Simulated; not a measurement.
# 2H-LaI2 monolayer in a perpendicular field

Aim: how the 2H-LaI2 monolayer screens a field along its normal, and what the field does to its bands. A positive field points along +c.

Method: plane-wave DFT, PBE-D3(BJ), built-in PAW (set soft_1); PAW set soft_1.

## (1) The structure

The cell holds 3 atoms: 2 I and 1 La. Its edges and angles: a = 4.442 Å, b = 4.442 Å, c = 39.793 Å, α = 90.0°, β = 90.0°, γ = 120.0°. Vacuum lies along c.

## (2) Relaxation

The starting cell is a guess, so the in-plane lattice and the atoms are relaxed first, with the slab cut off from its images along the normal.

input.yaml reads:

```yaml
crystal:
  lattice:
    - [4.441932, 0.0, 0.0]
    - [-2.220966, 3.8468259539, 0.0]
    - [0.0, 0.0, 39.7926448909]
  atoms:
    - { symbol: I, position: [0.3333333333, 0.6666666667, 0.444805819] }
    - { symbol: La, position: [0.0, 0.0, 0.5], spin: 1.0 }
    - { symbol: I, position: [0.3333333333, 0.6666666667, 0.555194181] }
  periodic: [true, true, false]
magnetization:
  spin_polarized: true
kpoints:
  mp_grid: { grid: [12, 12, 1] }
hamiltonian:
  xc: pbe
  dispersion: d3bj
  pseudopotentials: { kind: paw, paw: { folder: soft_1 } }
scf:
  occupations: { method: fermi_dirac, width: 0.05 }
  convergence: { dr2_threshold: 1.0e-09 }
relax:
  f_tol: 0.004
  max_steps: 90
  cell: {}
output:
  write_potential: true
  write_density: true
  volumetric_format: npy
```

Started as:

```bash
$ dft run input.yaml --threads 4 --pin off --max-ram 6144MiB --backend cpu --events-out ev --progress --plain --runs-dir out
```

Numbers of over 12 decimals in the logs are rounded to 6 here.

What it wrote:

```text
Warning: relax.cell: scf.convergence.dr2_threshold = 1e-9 eV is looser than the 1.44823831939e-10 eV advised for a relaxation that steers and ends on the stress (1e-10 eV for each atom of the cell: 3, times the square of relax.cell.stress_2d_tol = 0.05 N/m over 14.4 Å (the atoms' height at the walk's start and 5 Å past either face), 3.474e-2 GPa, over a crystal's default 0.05). What an SCF threshold leaves in a stress goes as its square root, and in the free energy as the threshold itself, and one threshold admits the most on a small cell: [figures from the program's tests cut] Set scf.convergence.dr2_threshold to 1.44823831939e-10 eV or tighter. [rest of the remark cut]
Engine: dft, aarch64-unknown-linux-gnu
Pseudopotentials: kind: paw
Pseudopotential: I, paw, valence charge 17, recommended cutoff 420 eV (normal), soft_1/I.paw
Pseudopotential: La, paw, valence charge 11, recommended cutoff 420 eV (normal), soft_1/La.paw
Functional definition: PBE
  parameter kappa = 0.804
  parameter beta = 0.066725
  exchange = pbe_x(kappa = kappa, mu = beta*pi^2/3)
  correlation = pbe_c(beta = beta)
Crystal: 3 atoms, lattice volume = 679.950 Å³
Basis set: ecut = 420 eV, 13375 PW (Γ), exchange–correlation on 60×60×540 points (8 copies of the dense FFT grid, shifted against one another)
Bands: 28, of which v1, the nominal top of the filled ones, is band 23 counted from 1 (22 counted from 0)
Symmetry: 12 space group operations
Space group: P-6m2 (ITA 187), of the structure as read, at distance tolerance 8.8e-5 Å
Magnetic group: BNS 187.209 (UNI 1439), of the structure as read, at distance tolerance 8.8e-5 Å
k-points: 19 of 144 (time reversal used)
Non-local potential: I, projectors of the file, l = 0: 2, l = 1: 2, l = 2: 2, l = 3: 1
Non-local potential: La, projectors of the file, l = 0: 3, l = 1: 2, l = 2: 2, l = 3: 3
PAW form: soft (Blöchl's): semilocal exchange-correlation on the pseudo side does not see the compensation charge
PAW one-centre angular grid: I, 590 points (default); XC on 64 Gauss nodes
PAW one-centre angular grid: La, 590 points (default); XC on 64 Gauss nodes
Initial density: superposition of atomic densities (neutral atoms: chi_scale 0, normalization atom)
Starting moments: Σ|m| = 1 μB on 1 of 3 sites
Initial wavefunctions: pseudopotential atomic-orbital guess
Functional: x = pbe(κ = 0.804, μ = 0.219515), c = pbe(β = 0.066725)
iter 1 solved again at ethr=1.39e-3 eV; its pass at ethr=3.10e-3 eV (dr2=6.25e-1 eV) is discarded
SCF iter   1: F=—  HF=-21281.125621 eV  |F-HF|=—  |Δ(HF+E_count)|=         —  Δρ=3.85e-3 (↑3.85e-3 ↓3.23e-3)  dr2=6.14e-1  dr2_m=2.62e-2  M=0.858 μB ∫|m|=0.893 μB  β_m=0.30  ethr=1.39e-3  ⟨swp⟩=1.7  Hψ=6908  notcnv=0
Mixer restart at iter 1: flushing history
preconditioner: auto → LDOS  [metal: Δε(μ)=0.030 eV  Ē_g=4.255 eV  σ=0.050 eV  W_gap=0.15  n_scr=62 (ndim 8)  ℏωp=5.1 eV  f_vac=0.784  D(μ)=2.04/eV (n_scr^D=8)]
spin=Collinear: LDOS preconditioning applied to the charge; magnetization (m = ρ↑ − ρ↓) channel mixes plain (no charge-response kernel on spin).
SCF iter   2: F=—  HF=-21281.098845 eV  |F-HF|=—  |Δ(HF+E_count)|=   2.68e-2  Δρ=2.59e-3 (↑2.59e-3 ↓2.04e-3)  dr2=1.25e-1  dr2_m=1.42e-2  M=0.940 μB ∫|m|=0.968 μB  β_m=0.43  ethr=1.36e-3  ⟨swp⟩=3.4  Hψ=1902  notcnv=0
SCF iter   3: F=—  HF=-21281.171233 eV  |F-HF|=—  |Δ(HF+E_count)|=         —  Δρ=1.15e-3 (↑1.15e-3 ↓9.13e-4)  dr2=1.35e-2  dr2_m=3.32e-3  M=0.992 μB ∫|m|=1.022 μB  β_m=0.43  ethr=2.78e-4  ⟨swp⟩=5.3  Hψ=2224  notcnv=0  defer=3
SCF iter   4: F=—  HF=-21281.189633 eV  |F-HF|=—  |Δ(HF+E_count)|=   1.84e-2  Δρ=6.77e-4 (↑6.77e-4 ↓4.78e-4)  dr2=4.04e-3  dr2_m=1.12e-3  M=0.997 μB ∫|m|=1.029 μB  β_m=0.66  ethr=2.99e-5  ⟨swp⟩=2.9  Hψ=1922  notcnv=0
SCF iter   5: F=—  HF=-21281.198084 eV  |F-HF|=—  |Δ(HF+E_count)|=   8.45e-3  Δρ=1.11e-4 (↑1.11e-4 ↓9.33e-5)  dr2=3.50e-4  dr2_m=1.11e-5  M=0.998 μB ∫|m|=1.030 μB  β_m=0.83  ethr=8.99e-6  ⟨swp⟩=3.6  Hψ=2346  notcnv=0
SCF iter   6: F=—  HF=-21281.197526 eV  |F-HF|=—  |Δ(HF+E_count)|=   5.58e-4  Δρ=5.18e-5 (↑5.18e-5 ↓4.45e-5)  dr2=6.05e-5  dr2_m=6.34e-7  M=0.999 μB ∫|m|=1.030 μB  β_m=0.72  ethr=7.77e-7  ⟨swp⟩=3.7  Hψ=2269  notcnv=0
SCF iter   7: F=—  HF=-21281.197508 eV  |F-HF|=—  |Δ(HF+E_count)|=   1.83e-5  Δρ=1.28e-5 (↑1.28e-5 ↓1.04e-5)  dr2=1.61e-6  dr2_m=1.87e-7  M=0.999 μB ∫|m|=1.030 μB  β_m=0.82  ethr=1.34e-7  ⟨swp⟩=3.4  Hψ=2285  notcnv=0
SCF iter   8: F=—  HF=-21281.197509 eV  |F-HF|=—  |Δ(HF+E_count)|=   5.81e-7  Δρ=4.07e-6 (↑3.35e-6 ↓4.07e-6)  dr2=9.65e-7  dr2_m=1.25e-8  M=0.999 μB ∫|m|=1.030 μB  β_m=0.71  ethr=3.57e-9  ⟨swp⟩=3.0  Hψ=2205  notcnv=0
SCF iter   9: F=—  HF=-21281.197509 eV  |F-HF|=—  |Δ(HF+E_count)|=   1.73e-7  Δρ=1.39e-6 (↑1.39e-6 ↓9.32e-7)  dr2=1.98e-8  dr2_m=5.33e-9  M=0.999 μB ∫|m|=1.030 μB  β_m=0.81  ethr=2.14e-9  ⟨swp⟩=3.4  Hψ=1966  notcnv=0
SCF iter  10: F=—  HF=-21281.197509 eV  |F-HF|=—  |Δ(HF+E_count)|=   3.31e-8  Δρ=1.75e-7 (↑1.75e-7 ↓1.63e-7)  dr2=8.18e-10  dr2_m=8.86e-11  M=0.999 μB ∫|m|=1.030 μB  β_m=0.76  ethr=4.40e-11  ⟨swp⟩=4.1  Hψ=2560  notcnv=0
SCF iter  11: F=-21281.197509 eV  HF=-21281.197509 eV  |F-HF|=5.46e-10  |Δ(HF+E_count)|=  9.42e-10  Δρ=7.23e-8 (↑7.05e-8 ↓7.23e-8)  dr2=4.44e-11  dr2_m=1.96e-11  M=0.999 μB ∫|m|=1.030 μB  ethr=1.82e-12  ⟨swp⟩=8.2  Hψ=7567  notcnv=0
SCF 1 converged in 11 iterations: F = -21281.197509 eV  dr2 = 4.44e-11
  greatest PAW one-centre occupation: 0.999 electrons in one spin orbital (limit 2), on the I atom at site 2 (counted from 0), in its partial waves of l = 2
relax step   1: F+E_penalty+E_count = -21281.19750856 eV  Δ(F+E_penalty+E_count) = +0.000e0 eV  max|allowed force component| = 5.983e-1 eV/Å  Δτ_max = 0.0000 Å  P = -2.408 N/m  Ω = 679.950 Å³  fix = [c, alpha, beta]  reactions: c +0.000 N/m  (11 SCF iters, accepted)
Crystal: 3 atoms, lattice volume = 661.731 Å³
Basis set: ecut = 420 eV, 13003 PW (Γ), exchange–correlation on 60×60×540 points (8 copies of the dense FFT grid, shifted against one another)
Initial density: handed on by an earlier stage of this run
Starting moments: Σ|m| = 1 μB on 1 of 3 sites; this step starts from the density that it was given
Initial wavefunctions: those handed on with the density
iter 1 solved again at ethr=3.75e-4 eV; its pass at ethr=3.10e-3 eV (dr2=1.69e-1 eV) is discarded
SCF iter   1: F=—  HF=-21281.353894 eV  |F-HF|=—  |Δ(HF+E_count)|=         —  Δρ=1.22e-3 (↑1.22e-3 ↓1.22e-3)  dr2=1.67e-1  dr2_m=1.45e-4  M=0.997 μB ∫|m|=1.030 μB  β_m=0.30  ethr=3.75e-4  ⟨swp⟩=2.0  Hψ=9024  notcnv=0
[...]
SCF iter   5: F=—  HF=-21281.352664 eV  |F-HF|=—  |Δ(HF+E_count)|=   4.88e-6  Δρ=5.65e-6 (↑5.65e-6 ↓4.60e-6)  dr2=8.48e-7  dr2_m=1.88e-8  M=0.997 μB ∫|m|=1.030 μB  β_m=0.78  ethr=1.82e-8  ⟨swp⟩=3.6  Hψ=2388  notcnv=0
SCF iter   6: F=—  HF=-21281.352664 eV  |F-HF|=—  |Δ(HF+E_count)|=   2.59e-7  Δρ=1.11e-6 (↑1.03e-6 ↓1.11e-6)  dr2=3.01e-8  dr2_m=7.40e-10  M=0.997 μB ∫|m|=1.030 μB  β_m=0.76  ethr=1.88e-9  ⟨swp⟩=3.2  Hψ=2181  notcnv=0
SCF iter   7: F=—  HF=-21281.352665 eV  |F-HF|=—  |Δ(HF+E_count)|=   1.22e-7  Δρ=3.46e-7 (↑3.46e-7 ↓3.10e-7)  dr2=3.24e-9  dr2_m=1.29e-10  M=0.997 μB ∫|m|=1.030 μB  β_m=0.88  ethr=6.68e-11  ⟨swp⟩=3.3  Hψ=2284  notcnv=0
SCF iter   8: F=-21281.352665 eV  HF=-21281.352665 eV  |F-HF|=7.21e-9  |Δ(HF+E_count)|=   4.83e-8  Δρ=1.34e-7 (↑1.34e-7 ↓9.93e-8)  dr2=2.43e-10  dr2_m=8.57e-12  M=0.997 μB ∫|m|=1.030 μB  ethr=2.22e-12  ⟨swp⟩=9.2  Hψ=8429  notcnv=0
SCF 3 converged in 8 iterations: F = -21281.352665 eV  dr2 = 2.43e-10
relax step   3: F+E_penalty+E_count = -21281.35266461 eV  Δ(F+E_penalty+E_count) = -2.443e-2 eV  max|allowed force component| = 7.333e-2 eV/Å  Δτ_max = 0.0195 Å  P = -0.488 N/m  Ω = 643.103 Å³  energy of the carried Pulay correction = +3.575e-4 eV  fix = [c, alpha, beta]  reactions: c +0.000 N/m  (8 SCF iters, accepted)
[...]
relax step   4: F+E_penalty+E_count = -21281.36475427 eV  Δ(F+E_penalty+E_count) = -1.209e-2 eV  max|allowed force component| = 7.053e-3 eV/Å  Δτ_max = 0.0513 Å  P = +0.056 N/m  Ω = 619.178 Å³  energy of the carried Pulay correction = +6.005e-4 eV  fix = [c, alpha, beta]  reactions: c +0.000 N/m  (8 SCF iters, accepted)
[...]
relax step   5: F+E_penalty+E_count = -21281.36486096 eV  Δ(F+E_penalty+E_count) = -1.067e-4 eV  max|allowed force component| = 4.390e-5 eV/Å  Δτ_max = 0.0049 Å  P = -0.004 N/m  Ω = 621.528 Å³  energy of the carried Pulay correction = +5.762e-4 eV  fix = [c, alpha, beta]  reactions: c +0.000 N/m  (7 SCF iters, accepted)
Initial wavefunctions: pseudopotential atomic-orbital guess (no wavefunctions were taken with the density)
iter 1 solved again at ethr=1.10e-7 eV; its pass at ethr=3.10e-3 eV (dr2=4.97e-5 eV) is discarded
SCF iter   1: F=—  HF=-21281.364382 eV  |F-HF|=—  |Δ(HF+E_count)|=         —  Δρ=1.29e-5 (↑1.24e-5 ↓1.29e-5)  dr2=8.10e-7  dr2_m=6.00e-9  M=0.997 μB ∫|m|=1.030 μB  β_m=0.65  ethr=1.10e-7  ⟨swp⟩=7.7  Hψ=11257  notcnv=0
preconditioner: auto → Resta (q_TF=auto, 1.761 Å⁻¹)  ε∞=2.3  [insulator: Δε(μ)=0.358 eV  Ē_g=4.637 eV  σ=0.050 eV  W_gap=0.93  n_scr=52 (ndim 8)  ℏωp=5.4 eV  f_vac=0.790  D(μ)=0.06/eV (n_scr^D=0)  ε∞_Penn≈2.3  vacuum switching on, ρ_ref=1.6e-3 e/Å³]
spin=Collinear: Resta preconditioning applied to the charge; magnetization (m = ρ↑ − ρ↓) channel mixes plain (no charge-response kernel on spin).
SCF iter   2: F=—  HF=-21281.364231 eV  |F-HF|=—  |Δ(HF+E_count)|=   1.51e-4  Δρ=4.29e-6 (↑4.14e-6 ↓4.29e-6)  dr2=8.40e-8  dr2_m=9.00e-10  M=0.997 μB ∫|m|=1.030 μB  β_m=0.56  ethr=1.80e-9  ⟨swp⟩=3.2  Hψ=2239  notcnv=0
SCF iter   3: F=—  HF=-21281.364232 eV  |F-HF|=—  |Δ(HF+E_count)|=   3.08e-7  Δρ=1.41e-6 (↑1.38e-6 ↓1.41e-6)  dr2=1.87e-8  dr2_m=1.36e-10  M=0.997 μB ∫|m|=1.030 μB  β_m=0.59  ethr=1.87e-10  ⟨swp⟩=3.8  Hψ=2311  notcnv=0
SCF iter   4: F=—  HF=-21281.364232 eV  |F-HF|=—  |Δ(HF+E_count)|=   3.54e-8  Δρ=4.37e-7 (↑4.37e-7 ↓3.82e-7)  dr2=2.29e-9  dr2_m=3.95e-11  M=0.997 μB ∫|m|=1.030 μB  β_m=0.61  ethr=4.15e-11  ⟨swp⟩=3.0  Hψ=1787  notcnv=0
SCF iter   5: F=-21281.364232 eV  HF=-21281.364232 eV  |F-HF|=1.46e-10  |Δ(HF+E_count)|=   2.50e-9  Δρ=8.59e-8 (↑8.59e-8 ↓7.56e-8)  dr2=1.30e-10  dr2_m=1.71e-12  M=0.997 μB ∫|m|=1.030 μB  ethr=2.22e-12  ⟨swp⟩=9.9  Hψ=8484  notcnv=0
SCF 6 converged in 5 iterations: F = -21281.364232 eV  dr2 = 1.30e-10
relax step   6: F+E_penalty+E_count = -21281.36423178 eV  Δ(F+E_penalty+E_count) = +6.292e-4 eV  max|allowed force component| = 4.620e-5 eV/Å  Δτ_max = 0.0000 Å  P = -0.004 N/m  Ω = 621.528 Å³  fix = [c, alpha, beta]  reactions: c +0.000 N/m  stress off target by 3.75e-3 N/m on what of the cell is left free  SCF on the basis re-selected at this cell (its energy is not comparable with the rows above)  (5 SCF iters)
basis re-selected at this cell: Δ(F+E_penalty+E_count) = +6.292e-4 eV, ΔP = +0.000 N/m vs the last step (what re-selecting the basis moved, of the pressure what is left beyond the Pulay correction that the steps carried, after the strain that the cell walked since its last selection, with what the two solves' SCF thresholds leave and, on support functions, any second-order correction that the steps lacked; it is no m [...]
WARN: The output density's exchange-correlation potential varies sharply where the density is thin. Do not read a vacuum level from v_tot or v_xc, or from such a field of the output density. On a cell that repeats whose density bears no net charge and no dipole along the vacuum's axis use v_es (v_loc + v_h of the components); under efield.dipole_correction with no amplitude use v_es + v_field, which holds any externa [...]
SCF converged after 5 iterations
Magnetization: 0.9969 μB (22.9985 up, 22.0015 down)
Absolute magnetization: 1.0303 μB (∫|ρ↑−ρ↓|, with the PAW one-centre terms)
Spin contamination: 0.0033 ħ² per cell (⟨S²⟩ above its minimum at these occupations)
Per-site moments (μB) at R_I (Å): [(0.010905, 1.338813), (0.379203, 1.338813), (0.010905, 1.338813)]
Free energy (F): -21281.364232 eV
Harris-Foulkes:  -21281.364232 eV  (|F-HF|=1.46e-10)
Internal energy: -21281.363362 eV  (E = F + TS)
E sigma→0 (E₀):  -21281.363797 eV
Entropy (-TS):   -0.000870 eV (-0.290 meV/atom)
Fermi energy:    -3.778976 eV
--- Per-component energies (eV) ---
  E_band       = -1366.350314
  E_kinetic    = 504.000593
  E_local      = -95502.168843  (includes V_loc(G=0)·N_el)
  E_nonlocal   = 319.302700
  E_hartree    = 47205.977063
  E_xc         = -358.675403
  E_vxc        = -367.088816  (∫ρ·V_xc dr)
  E_paw        = -14985.345409  (= ΣΔE_a)
  E_vpaw       = -732.344839  (= ΣTr[D̂ρ^β])
  E_aug_tail   = -0.004964  (compensation charges beyond the density's cutoff)
  E_ewald      = 41536.298025
  E_disp       = -0.747123  (pairwise vdW)
  E_smearing   = -0.000870  (= −TS)
  E_closure    = 0.000000  (closes the sum)
  Σ components = -21281.364232   (vs F -21281.364232, Δ=0.00e0)
--- Forces (eV/Å), atoms counted from 1 ---
  atom   1  I     -0.00000000    -0.00000000    -0.00004620
  atom   2  La    -0.00000000    -0.00000000     0.00000000
  atom   3  I     -0.00000000    -0.00000000     0.00004620
  max |Σ_I F_I| component: 3.52e-16 eV/Å
--- 2D stress c σ (N/m, compression-positive) ---
       -0.003754       0.000000       0.000000
        0.000000      -0.003754       0.000000
        0.000000       0.000000       0.000000
  P = ½ c Tr σ = -0.0038 N/m
--- Band table (eV; the first three rows and the last of 38) ---
  k-point 0 ↑: bands = [... 19 lower, -6.9352, -6.7978, -6.7978, -4.0515, -3.2658, -2.8687, -2.8687, -2.7179, ... 1 higher]
  k-point 1 ↑: bands = [... 19 lower, -6.9298, -6.8549, -6.8532, -4.0739, -3.1901, -2.8930, -2.8928, -2.7415, ... 1 higher]
  k-point 2 ↑: bands = [... 19 lower, -7.0004, -6.9958, -6.9203, -4.1835, -3.1233, -2.9283, -2.8497, -2.7892, ... 1 higher]
  k-point 18 ↓: bands = [... 19 lower, -7.8405, -7.5768, -7.4659, -2.9445, -2.8298, -2.7701, -2.7145, -2.5960, ... 1 higher]
  the weakly bound empty levels are not read free of the cell's end (no_gap_told)
--- Relaxed structure (5 steps of the walk, 5 accepted, 1 SCFs on fresh bases) ---
  F+E_penalty+E_count = -21281.36423178 eV   max|allowed force component| = 4.620e-5 eV/Å   (the final SCF, on the basis selected at the relaxed cell)
  cell:  # Å, volume = 621.5276 Å³
    - [4.246817, 0, 0.0]
    - [-2.123408, 3.677851, 0.0]
    - [0.0, 0.0, 39.7926448909]
  atoms:
    - { symbol: I, position: [0.333333, 0.666667, 0.446560] }
    - { symbol: La, position: [0, -2.878355989888598e-17, 0.5] }
    - { symbol: I, position: [0.333333, 0.666667, 0.553440] }
```

Wall time 2.1 min (4 threads of Arm Neoverse V1, shared host); peak memory 1.3 GiB.

Step by step:

```
step  energy less that of the first step (eV)  largest force component (eV/Å)  volume (Å³)
   1                                   0.0000                          0.5983       679.95
   2                                  -0.1307                          0.0419       661.73
   3                                  -0.1552                          0.0733       643.10
   4                                  -0.1672                          0.0071       619.18
   5                                  -0.1674                          0.0000       621.53
  6*                                  -0.1667                          0.0000       621.53
```

Relaxation steps marked * repeat the geometry before them on a plane-wave basis chosen anew for their cell, so energy and pressure can jump there.

The run keeps the 12 symmetry operations that it works with, so distortions that break them were not tested.

```
cell as run  before  after  change
      a (Å)   4.442  4.247  -4.4 %
      b (Å)   4.442  4.247  -4.4 %
```

The atoms that moved most (Å, along periodic axes as changes of fractional coordinates times the final cell, across vacuum about the mean position):

```
atom     dx     dy      dz  length
  I3  0.000  0.000  -0.070   0.070
  I1  0.000  0.000   0.070   0.070
```

Final coordinates:

```xyz
3
Lattice="4.2468 0.0000 0.0000 -2.1234 3.6779 0.0000 0.0000 0.0000 39.7926" Properties=species:S:1:pos:R:3
I     0.0000    2.4519   17.7698
La    0.0000    0.0000   19.8963
I     0.0000    2.4519   22.0229
```

Numbers from this step:

- energy at zero smearing: -21281.3638 eV
- total moment: 0.9969 μB
- site moments: 0.01090, 0.3792, 0.01090 μB

Site moment by atom:

```
atom  site moment (μB)
  I1             0.011
 La2             0.379
  I3             0.011
```

The lattice constant a goes from 4.442 to 4.247 Å.

(Continued in part 2 of 3.)

[Logs are printed without paths, hosts, clocks, repeated set-up lines and the standing remarks that a program may print on its own settings, such as how far it seeks lower states.]

[Hosts, paths, dates, database ids (printed as entryN), source tags and the programs' standing remarks are cut or masked in the printed files.]

[Maps of the electrostatic potential energy from the program leave out the sawtooth potential of an applied field or a dipole correction, so their vacuum need not be flat; planar profiles and work functions include it.]
